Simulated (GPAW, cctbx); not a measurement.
## YRh: deformation density and structure factors from DFT

Question: by how much does bonding change the X-ray structure factors of YRh, how firmly does DFT give the change, and what does a routine refinement make of it?

The structure was built from the caesium chloride structure type, with a starting volume within about 10 % of a database entry's, and then relaxed; it need not be the stable form. All numbers below are calculated.

## Step 1: Find the equilibrium geometry

The density hangs on the geometry, so cell and atoms are relaxed first, with the symmetry held. The cutoff is set higher than for the density because stress converges slowly with plane waves.

Settings: GPAW 26.7.0, PBE, 570 eV, 6×6×6 k-points, Fermi–Dirac width 0.1 eV, BFGS to 0.03 eV/Å.

```text
cell
1.0
     3.462395988    0.000000000    0.000000000
     0.000000000    3.462395988    0.000000000
     0.000000000    0.000000000    3.462395988
Y Rh
1 1
Direct
0.000000000 0.000000000 0.000000000
0.500000000 0.500000000 0.500000000
```

```console
$ OMP_NUM_THREADS=1 gpaw python run.py > gpaw.log
```

```text
BFGS:    0      -13.676287        0.301368
BFGS:    1      -13.679532        0.218166
BFGS:    2      -13.682893        0.006822
cell  3.4355 3.4355 3.4355  90.00 90.00 90.00
volume 40.548 A^3, largest force 0.000 eV/A, largest stress 0.05 GPa
```

After 2 steps the volume has changed by -2.3 % and the energy by -0.007 eV; the largest stress left is 0.05 GPa. It took 39 s on 1 core of Intel(R) Xeon(R) Processor @ 2.80GHz (Skylake/Cascade Lake) (shared host), peak memory 0.18 GiB.

Relaxed structure: Pm-3m (no. 221), a = 3.4355 Å, b = 3.4355 Å, c = 3.4355 Å, α = 90.00°, β = 90.00°, γ = 90.00°.

| atom | mult. | x | y | z |
| --- | --- | --- | --- | --- |
| Rh1 | 1 | 1/2 | 1/2 | 1/2 |
| Y1 | 1 | 0 | 0 | 0 |

## Step 2: Density and charge transfer

X-rays see the whole electron density, so the PAW density is rebuilt with its core regions. Subtracting spherical free atoms from the same code cancels the cores and leaves the deformation density Δρ, the part due to bonding.

Settings: PBE, 450 eV, 7×7×7 k-points, Fermi–Dirac width 0.1 eV; primitive cell of 2 atoms.

```console
$ OMP_NUM_THREADS=1 gpaw python run.py > gpaw.log
```

```text
|iter:   1|       0s |  -14.292978 | +0.02 |       |
|iter:   2|       1s |  -14.081059 | -2.05 | -1.18 |
|iter:   3|       2s |  -13.806010 | -1.82 | -1.27 |
...
|iter:   7|       5s |  -13.742217c| -5.38 | -3.39 |
|iter:   8|       6s |  -13.742222c| -5.87 | -3.68 |
|iter:   9|       7s |  -13.742222c| -7.43c| -4.53c|
```

```text
grid (36, 36, 36)  electrons 84.000  moved by bonding 0.454 e
deformation density beyond 0.5 A of the nuclei: max 0.066, min -0.343 e/A^3
atom        x       y       z   Voronoi charge  moment
Rh1    0.5000  0.5000  0.5000     -0.187       0.00
Y 2    0.0000  0.0000  0.0000      0.187       0.00
mean inner potential of superposed free atoms 25.007 V
total magnetic moment 0.000 muB
```

Deformation density in a plane through the shortest contact of the Rh atom at the origin, in 0.01 e/Å³ (clipped at ±99); x from -1.6 to 4.6 Å, y from 2.4 down to -2.4 Å:

```text
-31  -2   3   1  -2   1  -4  -5  -1  -1   2   3   0   7 -31 -10
 -8  -1   3   1  -1  -1   1  -3  -5  -2   1   3   2   4  -6  -4
  2   3   3   2   2   1  -1  -3  -3  -2  -1   1   3   3   2   2
  2   3   3   2   3   3   2   0  -2  -3  -3  -2   0   1   2   3
  1   3  -1  -8   2   3   3   2  -1  -4  -4   0   0  -2   0   2
  1   3  -2 -32   .  -2   1   3   0  -2  -3   .  -1  -1   0   2
  1   4   5   .   .   8   4   3   1   1  -3   .   .   2   0   3
  1   3   1  -1   . -24   0   3   0  -2   0   .  -4  -2  -1   2
  0   2   2   4  -1  -7   1   3   1  -1   0   1  -4  -5  -2   1
 -1   1   2   4   3   2   3   3   2   1   1  -1  -3  -3  -2   0
 -3  -2   0   1   2   3   3   2   2   3   3   2   0  -2  -3  -3
 -5  -2   1  -2  -1   2   2  -2  -7   3   2   3   1  -1  -5  -4
 -1  -5  -4   1  -2   2   3  -5 -38   7  -1   2   2  -1  -2  -4
```

Atoms in or within 0.15 Å of the plane: Rh (0.0, 0.0), Y (3.0, 0.0) Å. Dots mark points within about 0.45 Å of a nucleus; large values next to them are atomic features.

Rh gains most (-0.19 e) and Y loses most (+0.19 e), as electronegativity suggests. Along the shortest contact from the Rh atom at the map's origin, Rh–Y at 2.98 Å, Δρ is +0.02 e/Å³ at the midpoint; the highest value on the line, +0.09, lies at the edge of the range, 0.5 Å from Rh, and is an atomic rather than a bond feature: little piles up between the atoms. Point values carry grid noise of about 0.01 e/Å³. The run needed 9 iterations, 14 s.

## Step 3: From the density to structure factors

The Fourier components of Δρ, added to those of the free atoms, give the static X-ray structure factors; the Mott–Bethe relation turns them into the Fourier components V of the potential that fast electrons feel.

```text
static structure factors of the conventional cell: F in electrons, V (Mott-Bethe) in volts
   h  k  l      d  |F| table  |F| free   |F| DFT   change   |V| free  |V| DFT  change %
   0  1  0  3.4355     6.182     6.109     6.168    0.059     0.146    0.224     53.9
   0  1  1  2.4293    66.138    66.061    65.886   -0.175    11.967   12.084      1.0
   1  1  1  1.9835     4.733     4.710     4.512   -0.198     0.574    0.662     15.4
   0  2  0  1.7177    57.954    57.950    57.787   -0.163     8.689    8.743      0.6
   0  2  1  1.5364     3.940     3.921     3.854   -0.067     0.555    0.573      3.2
   1  2  1  1.4025    52.536    52.589    52.611    0.022     6.985    6.980     -0.1
   0  2  2  1.2146    48.647    48.714    48.740    0.026     5.885    5.880     -0.1
   0  3  0  1.1452     3.059     3.098     3.055   -0.043     0.430    0.437      1.5
   1  2  2  1.1452     3.059     3.098     3.146    0.049     0.430    0.423     -1.7
   0  3  1  1.0864    45.699    45.752    45.690   -0.062     5.103    5.111      0.2
   1  3  1  1.0358     2.816     2.877     2.885    0.009     0.379    0.378     -0.3
   2  2  2  0.9917    43.360    43.386    43.447    0.061     4.516    4.509     -0.2
   0  3  2  0.9528     2.671     2.738     2.763    0.025     0.335    0.332     -0.8
   1  3  2  0.9182    41.428    41.424    41.445    0.021     4.057    4.055     -0.0
```

The largest X-ray change is -0.20 e on 111, 4.2 % of |F|. For electrons V goes as (Z − F)/g², so a change of F counts against Z − F, which is small at low angle and wherever the atoms' terms cancel: |V| of 010 moves by +53.9 % (0.15 to 0.22 V) against +1.0 % in |F|. The last three rows still change by up to 0.06 e, so the effect has not died out in this range. The tabulated Hartree–Fock atoms differ from the free DFT atoms by up to 0.08 e, so the choice of reference atom matters too.

## Step 4: Which functional?

The same geometry is run with other functionals, to see whether the bonding signal is larger than the spread between approximations. Free atoms are LDA for LDA and PBE otherwise. Any other changed setting is in the row's label.

| run | ΔF 111 (e) | ΔF 011 (e) | ΔF 020 (e) | q(Rh) (e) | moved (e) | time |
| --- | --- | --- | --- | --- | --- | --- |
| PBE | -0.198 | -0.175 | -0.163 | -0.187 | 0.454 | 14 s |
| LDA | -0.195 | -0.170 | -0.173 | -0.190 | 0.443 | 14 s |
| revPBE | -0.199 | -0.170 | -0.158 | -0.191 | 0.459 | 14 s |

At the base's settings ΔF(111) spans -0.199 to -0.195 e, a spread of 2 % of the PBE value; over the three listed reflections the spread is at most 9 %, so sign and size hold across the functionals. Times are from shared hosts.

## Step 5: Refining ordinary atoms against data with bonding

Routine crystallography fits spherical atoms. To see the bias, intensities are simulated from tabulated atoms plus the DFT change ΔF, so that bonding alone can misfit (1862 reflections of the full sphere, merged to the counts below, to 0.45 Å, 0.5 % proportional noise plus counting noise, assumed isotropic U as listed, Δρ smeared by the mean U) and refined with cctbx over different ranges.

| range | data | R1 | GooF | U Rh1 (true 0.0054) | U Y1 (true 0.0057) | largest shift (Å) | Δρ max, min (e/Å³) |
| --- | --- | --- | --- | --- | --- | --- | --- |
| all data | 72 | 0.0022 | 1.08 | 0.0054 | 0.0057 | 0.0000 | 0.13, -0.25 |
| low resolution, d > 0.84 | 15 | 0.0020 | 1.47 | 0.0054 | 0.0057 | 0.0000 | 0.05, -0.07 |
| high order, d < 0.75 | 51 | 0.0022 | 0.95 | 0.0054 | 0.0057 | 0.0000 | 0.10, -0.14 |
| occupancies free, d > 0.7 | 24 | 0.0019 | 1.26 | 0.0053 | 0.0057 | 0.0000 | 0.04, -0.08 |

With all data GooF is 1.08, diluted by the many high-angle data; the misfit shows at low resolution; the top residual peak, near noise level, lies 1.52 Å from Rh and 1.94 Å from Y. No U is off by more than 3 s.u. at low resolution. Symmetry fixes every coordinate, so the shifts are zero by construction. With Rh1 held at 1 and the scale free, the other occupancies refine to Y1 1.001(0.001), within three s.u. of full.

## Step 6: Answer

Bonding moves 0.45 e in the primitive cell of YRh and changes the structure factors of the conventional cell in the table above by at most 0.20 e (111, 4.2 %). The shortest bond, Rh–Y, has Δρ = +0.02 e/Å³ at its midpoint. At the base's settings ΔF(111) spans -0.199 to -0.195 e, a spread of 2 % of the PBE value; over the three listed reflections the spread is at most 9 %, so sign and size hold across the functionals. With all data GooF is 1.08, diluted by the many high-angle data. Limits: static density, frozen cores, no spin–orbit coupling.

[Outputs are excerpts: Python notices, other lines and further rows are left out; steps that failed or that the build refused (PBEsol, TPSS) are not shown.]

[Logs are printed without paths, hosts, clocks, repeated set-up lines and the standing remarks that a program may print on its own settings, such as how far it seeks lower states.]
